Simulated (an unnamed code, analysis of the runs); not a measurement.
# Conductance against length: (CH2)2 chain with nitrile ends, between Ag (111) faces with adatoms, and longer members, part 5 of 5

Wanted: G and thermopower along the series, and a fit against length.

unnamed code; DFT PBE, plane waves, PAW; relaxation of a junction, electrodes held but for their tips (the session's first sound run).

So far, conductance of the junction (G₀): step 3 (the open system, 57 atoms, molecule alkane C2, nitrile …) 0.00135; step 6 (63 atoms, molecule alkane C4, nitrile ends, units 4) 1.1e-4; step 9 (69 atoms, molecule alkane C6, nitrile ends, units 6) 3.7e-5.

### Step 12. Transmission between the leads, 75 atoms, molecule alkane C8, nitrile ends, units 8

This step: DFT PBE, plane waves, PAW; transmission of a junction between electrodes (unnamed code).

The transmission is computed for this geometry in the same way.

input.yaml

```yaml
crystal:
  lattice:
    - [8.8034794258, 0.0, 0.0]
    - [4.4017397129, 7.6240368244, 0.0]
    - [0.0, 0.0, 31.4148808635]
  atoms:
    - { symbol: Ag, position: [0.833333333, 0.833333333, 0.0] }
    - { symbol: Ag, position: [0.833333333, 0.166666667, 0.0] }
    - { symbol: Ag, position: [0.833333333, 0.5, 0.0] }
    - { symbol: Ag, position: [0.166666667, 0.833333333, 0.0] }
    - { symbol: Ag, position: [0.166666667, 0.166666667, 0.0] }
    - { symbol: Ag, position: [0.166666667, 0.5, 0.0] }
    - { symbol: Ag, position: [0.5, 0.833333333, 0.0] }
    - { symbol: Ag, position: [0.5, 0.166666667, 0.0] }
    - { symbol: Ag, position: [0.5, 0.5, 0.0] }
    - { symbol: Ag, position: [0.944444444, 0.944444444, 0.076269702] }
    - { symbol: Ag, position: [0.944444444, 0.277777778, 0.076269702] }
    - { symbol: Ag, position: [0.944444444, 0.611111111, 0.076269702] }
    - { symbol: Ag, position: [0.277777778, 0.944444444, 0.076269702] }
    - { symbol: Ag, position: [0.277777778, 0.277777778, 0.076269702] }
    - { symbol: Ag, position: [0.277777778, 0.611111111, 0.076269702] }
    - { symbol: Ag, position: [0.611111111, 0.944444444, 0.076269702] }
    - { symbol: Ag, position: [0.611111111, 0.277777778, 0.076269702] }
    - { symbol: Ag, position: [0.611111111, 0.611111111, 0.076269702] }
    - { symbol: Ag, position: [0.055555556, 0.055555556, 0.152539405] }
    - { symbol: Ag, position: [0.055555556, 0.388888889, 0.152539405] }
    - { symbol: Ag, position: [0.055555556, 0.722222222, 0.152539405] }
    - { symbol: Ag, position: [0.388888889, 0.055555556, 0.152539405] }
    - { symbol: Ag, position: [0.388888889, 0.388888889, 0.152539405] }
    - { symbol: Ag, position: [0.388888889, 0.722222222, 0.152539405] }
    - { symbol: Ag, position: [0.722222222, 0.055555556, 0.152539405] }
    - { symbol: Ag, position: [0.722222222, 0.388888889, 0.152539405] }
    - { symbol: Ag, position: [0.722222222, 0.722222222, 0.152539405] }
    - { symbol: Ag, position: [0.5000319427, 0.5004828626, 0.2225542195] }
    - { symbol: "N", position: [0.4886653334, 0.5003983872, 0.2940624214] }
    - { symbol: C, position: [0.4505449053, 0.4852029154, 0.3285426569] }
    - { symbol: C, position: [0.4081382215, 0.4665432058, 0.3722852946] }
    - { symbol: C, position: [0.535724504, 0.4763543385, 0.4042763367] }
    - { symbol: C, position: [0.4924457532, 0.4586628015, 0.4504886327] }
    - { symbol: C, position: [0.62037121, 0.4680030202, 0.4819019208] }
    - { symbol: C, position: [0.5831807196, 0.4487836696, 0.5285775135] }
    - { symbol: C, position: [0.714493226, 0.4570124599, 0.5591409805] }
    - { symbol: C, position: [0.6928705047, 0.4236210395, 0.6059980866] }
    - { symbol: C, position: [0.5228121237, 0.5708246681, 0.6261254686] }
    - { symbol: C, position: [0.5039324788, 0.5354013168, 0.6704517158] }
    - { symbol: "N", position: [0.4929484027, 0.5040432755, 0.7058465007] }
    - { symbol: H, position: [0.2722584065, 0.5702844284, 0.3787429332] }
    - { symbol: H, position: [0.4108923192, 0.3404591674, 0.3751703495] }
    - { symbol: H, position: [0.6700098496, 0.3724542813, 0.3966415625] }
    - { symbol: H, position: [0.5329843693, 0.6016733138, 0.3998283929] }
    - { symbol: H, position: [0.3574866531, 0.5628391779, 0.4579095195] }
    - { symbol: H, position: [0.4943365479, 0.3332907268, 0.4546792113] }
    - { symbol: H, position: [0.7551197375, 0.3647749014, 0.4739661154] }
    - { symbol: H, position: [0.6177624676, 0.5936779472, 0.4776083611] }
    - { symbol: H, position: [0.5865229623, 0.3227819337, 0.5329851238] }
    - { symbol: H, position: [0.4483673055, 0.5519284115, 0.5364045666] }
    - { symbol: H, position: [0.7073635002, 0.5852686654, 0.5559872224] }
    - { symbol: H, position: [0.8481182549, 0.3584906753, 0.5491598287] }
    - { symbol: H, position: [0.6944450932, 0.2983874608, 0.6092658106] }
    - { symbol: H, position: [0.8046742421, 0.4103963578, 0.6245515045] }
    - { symbol: H, position: [0.5209743791, 0.696847112, 0.6245755897] }
    - { symbol: H, position: [0.4064196702, 0.5887672198, 0.6087102766] }
    - { symbol: Ag, position: [0.4990020464, 0.4994275092, 0.7774405255] }
    - { symbol: Ag, position: [0.277777778, 0.277777778, 0.847460595] }
    - { symbol: Ag, position: [0.277777778, 0.611111111, 0.847460595] }
    - { symbol: Ag, position: [0.277777778, 0.944444444, 0.847460595] }
    - { symbol: Ag, position: [0.611111111, 0.277777778, 0.847460595] }
    - { symbol: Ag, position: [0.611111111, 0.611111111, 0.847460595] }
    - { symbol: Ag, position: [0.611111111, 0.944444444, 0.847460595] }
    - { symbol: Ag, position: [0.944444444, 0.277777778, 0.847460595] }
    - { symbol: Ag, position: [0.944444444, 0.611111111, 0.847460595] }
    - { symbol: Ag, position: [0.944444444, 0.944444444, 0.847460595] }
    - { symbol: Ag, position: [0.388888889, 0.388888889, 0.923730298] }
    - { symbol: Ag, position: [0.388888889, 0.722222222, 0.923730298] }
    - { symbol: Ag, position: [0.388888889, 0.055555556, 0.923730298] }
    - { symbol: Ag, position: [0.722222222, 0.388888889, 0.923730298] }
    - { symbol: Ag, position: [0.722222222, 0.722222222, 0.923730298] }
    - { symbol: Ag, position: [0.722222222, 0.055555556, 0.923730298] }
    - { symbol: Ag, position: [0.055555556, 0.388888889, 0.923730298] }
    - { symbol: Ag, position: [0.055555556, 0.722222222, 0.923730298] }
    - { symbol: Ag, position: [0.055555556, 0.055555556, 0.923730298] }
kpoints:
  mp_grid: { grid: [4, 4, 1] }
scf:
  occupations: { method: fermi_dirac, width: 0.1 }
hamiltonian:
  xc: pbe
output:
  transmission: { leads: [[66, 8]], e_range: [-0.7, 0.7], de: 0.035, kmesh: [4, 4] }
  dos: { projected: true, e_range: [-5, 4] }
  write_potential: true
  write_density: true
  volumetric_format: npy
```

On the command line:

```
$ dft run input.yaml --threads 16 --pin off --max-ram 61440MiB --backend cuda --events-out ev --progress --plain --runs-dir out --max-vram 78GiB
```

Numbers of over 12 decimals in the logs are rounded to 6 here.

Log:

```text
[...]
Crystal: 75 atoms, lattice volume = 2108.506 Å³
Basis set: ecut = 420 eV, 41259 PW (Γ)
Bands: 576, of which v1, the nominal top of the filled ones, is band 480 counted from 1 (479 counted from 0)
Symmetry: 1 space group operations
[...]
k-points: 10 of 16 (time reversal used)
[...]
transmission: 360 of 400 steps passed
[...]
SCF converged after 16 iterations
[...]
--- Transmission ---
  basis      : 583 plane waves across, 40 finite elements along
  points     : 10, standing for a mesh of 4 x 4
  on the GPU : 10 of these points
[...]
filled         : 32.2 meV under the level at which it is neutral
    channels       : 7.687500e0 a spin
[...]
junction   : crystal 0 to crystal 0, 0.50 to 29.52 Å
    transmission   : 3.758161e-6 a spin
[...]
resistance     : 1.6629e3 Ω µm² beyond half of each lead's own
```

Elapsed: 2.8 min, on 1 × NVIDIA GB200 with 16 threads of Arm Neoverse V2, shared host; peak memory 17 GiB; 23 min of CPU time.

Table of transmission, one spin by energy, zero at the Fermi level:

energy (eV), log10 transmission, one spin and a bar from the least value:
```
   -0.700       -7.5 
   -0.630       -7.4 
   -0.560       -7.3 #
   -0.490       -7.1 ##
   -0.420       -6.9 ###
   -0.350       -6.7 ####
   -0.315       -6.6 ####
   -0.245       -6.1 ######
   -0.175       -6.1 ######
   -0.105       -5.9 #######
   -0.035       -5.6 ########
    0.000       -5.4 #########
    0.035       -5.2 ##########
    0.105       -4.7 ############
    0.175       -4.2 ###############
    0.245       -3.4 ###################
    0.315       -2.9 #####################
    0.350       -2.0 #########################
    0.420       -3.1 ####################
    0.490       -2.7 ######################
    0.525       -1.3 ############################
    0.560       -2.2 ########################
    0.595       -0.8 ##############################
    0.630       -1.9 #########################
    0.700       -2.4 #######################
```

The conductance is 5.2e-6 G₀. The conductance is 0.14 times that of the last run that gave one. This chain holds gauche bonds, so it is not the stretched conformer. The lead's Hamiltonian steps by 70.0 meV, which the program calls too much for a lead. The largest term of the program's error estimate is over 1000 %, from band edges of the leads and from resonances.

### Step 13. The series together

Times are for 1 × NVIDIA GB200 with 16 threads of Arm Neoverse V2, shared host. The series side by side:

```csv
no.,molecule,units,"transmission at the energy nearest the Fermi level, one spin",step of the lead's Hamiltonian (meV),conductance of the junction (S/m²),conductance of the junction (G₀),added resistance times area (Ω um²),time,memory (GiB)
1,"alkane C2, nitrile ends",2,0.001307,69.9,1.56e11,0.001354,6.398,2.8 min,16
2,"alkane C4, nitrile ends",4,1.05e-4,69.7,1.29e10,1.12e-4,77.46,2.9 min,16
3,"alkane C6, nitrile ends",6,3.48e-5,69.7,4.26e9,3.69e-5,235.0,3.4 min,16
4,"alkane C8, nitrile ends",8,3.76e-6,70,6.01e8,5.21e-6,1663,2.8 min,17
```

The runs together. Transmission against energy, zero at the Fermi level:

| energy (eV) | alkane C2, nitrile ends, 2 | alkane C4, nitrile ends, 4 | alkane C6, nitrile ends, 6 | alkane C8, nitrile ends, 8 |
| --- | --- | --- | --- | --- |
| -0.700 | 1.4e-4 | 6.0e-6 | 2.6e-6 | 3.1e-8 |
| -0.630 | 1.7e-4 | 7.4e-6 | 3.1e-6 | 4.0e-8 |
| -0.595 | 1.8e-4 | 8.2e-6 | 3.5e-6 | 4.5e-8 |
| -0.525 | 2.3e-4 | 1.0e-5 | 4.3e-6 | 6.1e-8 |
| -0.490 | 2.6e-4 | 1.2e-5 | 4.9e-6 | 7.4e-8 |
| -0.420 | 3.3e-4 | 1.6e-5 | 6.3e-6 | 1.2e-7 |
| -0.350 | 4.2e-4 | 2.2e-5 | 8.0e-6 | 1.9e-7 |
| -0.315 | 5.1e-4 | 2.7e-5 | 8.7e-6 | 2.7e-7 |
| -0.245 | 7.7e-4 | 4.7e-5 | 1.2e-5 | 7.6e-7 |
| -0.210 | 7.7e-4 | 5.1e-5 | 1.4e-5 | 9.7e-7 |
| -0.140 | 7.8e-4 | 5.3e-5 | 1.8e-5 | 9.2e-7 |
| -0.070 | 1.0e-3 | 7.2e-5 | 2.5e-5 | 1.6e-6 |
| -0.035 | 0.00114 | 8.6e-5 | 2.9e-5 | 2.4e-6 |
| 0.000 | 0.00131 | 1.1e-4 | 3.5e-5 | 3.8e-6 |
| 0.035 | 0.00154 | 1.3e-4 | 4.2e-5 | 6.1e-6 |
| 0.070 | 0.00180 | 1.7e-4 | 5.3e-5 | 1.0e-5 |
| 0.140 | 0.00255 | 2.8e-4 | 9.6e-5 | 3.5e-5 |
| 0.210 | 0.00374 | 5.4e-4 | 2.3e-4 | 1.6e-4 |
| 0.245 | 0.00469 | 8.0e-4 | 4.1e-4 | 4.3e-4 |
| 0.315 | 0.00455 | 6.2e-4 | 5.7e-4 | 0.00138 |
| 0.350 | 0.00508 | 4.9e-4 | 0.00465 | 0.00891 |
| 0.420 | 0.00821 | 6.1e-4 | 0.00129 | 8.3e-4 |
| 0.490 | 0.0155 | 0.00188 | 0.0105 | 0.00221 |
| 0.525 | 0.0226 | 0.00976 | 0.00264 | 0.0491 |
| 0.595 | 0.0590 | 0.00488 | 0.0157 | 0.145 |
| 0.630 | 0.111 | 0.220 | 0.122 | 0.0131 |
| 0.700 | 0.580 | 0.0203 | 0.0542 | 0.00421 |

### Step 14. Conductance and thermopower from T(E), 75 atoms

This step: Landauer integrals over the computed T(E), interpolated linearly between its energies (analysis of the runs above).

T(E) held rigid; rough near sharp steps of T(E). Table of conductance at 300 K by shift of the leads' level:

```csv
shift of the leads' level (eV),conductance at 300 K (G₀)
0.100,3.1e-5
0.150,9.5e-5
0.200,3.2e-4
0.250,0.00106
0.300,0.00292
0.350,0.00597
```

The thermopower is -136 μV/K. The Lorenz ratio is 1.86, where the Wiedemann-Franz law gives 1. These values rest on a semilocal level alignment and on the mesh across the current.

### Step 15. Outcome

| Item | Value |
| --- | --- |
| conductance, (CH2)2 chain with nitrile ends | 0.00135 G₀ (one error term of 122 %, so a rough value at best) |
| thermopower, (CH2)2 chain with nitrile ends | -32.2 μV/K (rough, as the conductance is) |
| conductance, (CH2)4 chain with nitrile ends | 1.1e-4 G₀ (one error term of 583 %, so a rough value at best) |
| thermopower, (CH2)4 chain with nitrile ends | -47.8 μV/K (rough, as the conductance is) |
| conductance, (CH2)6 chain with nitrile ends | 3.7e-5 G₀ (one error term of 1771 %, so a rough value at best) |
| thermopower, (CH2)6 chain with nitrile ends | -46.6 μV/K (rough, as the conductance is) |
| conductance, (CH2)8 chain with nitrile ends | 5.2e-6 G₀ (one error term of 14674 %, so a rough value at best) |
| thermopower, (CH2)8 chain with nitrile ends | -136 μV/K (rough, as the conductance is) |

What this shows: Semilocal functionals put a molecule's frontier levels too near the Fermi level, so conductances off resonance usually come out too high. The mesh of 4 × 4 points across the current is coarse: where the lead's channel count steps, T(E) can show bumps that belong to the mesh. Transport is coherent and elastic here: the atoms are frozen, so scattering by vibrations plays no part. The (CH2)8 chain with nitrile ends is not all-trans: 1 backbone bond is gauche, so it is another conformer than a stretched chain, and no decay constant is fitted. In 4 runs the program finds the step of the lead's Hamiltonian too large, so longer leads may change the transmission. One term of the program's error estimate for a conductance, of a junction or of the perfect wire, exceeds 1000 % in this session. A cell with an odd number of electrons ran without spin; a level of the scatterer near the Fermi level could split if spin were allowed.

[Logs are printed without paths, hosts, clocks, repeated set-up lines and the standing remarks that a program may print on its own settings, such as how far it seeks lower states.]

[Hosts, paths, dates, database ids (printed as entryN), source tags and the programs' standing remarks are cut or masked in the printed files.]
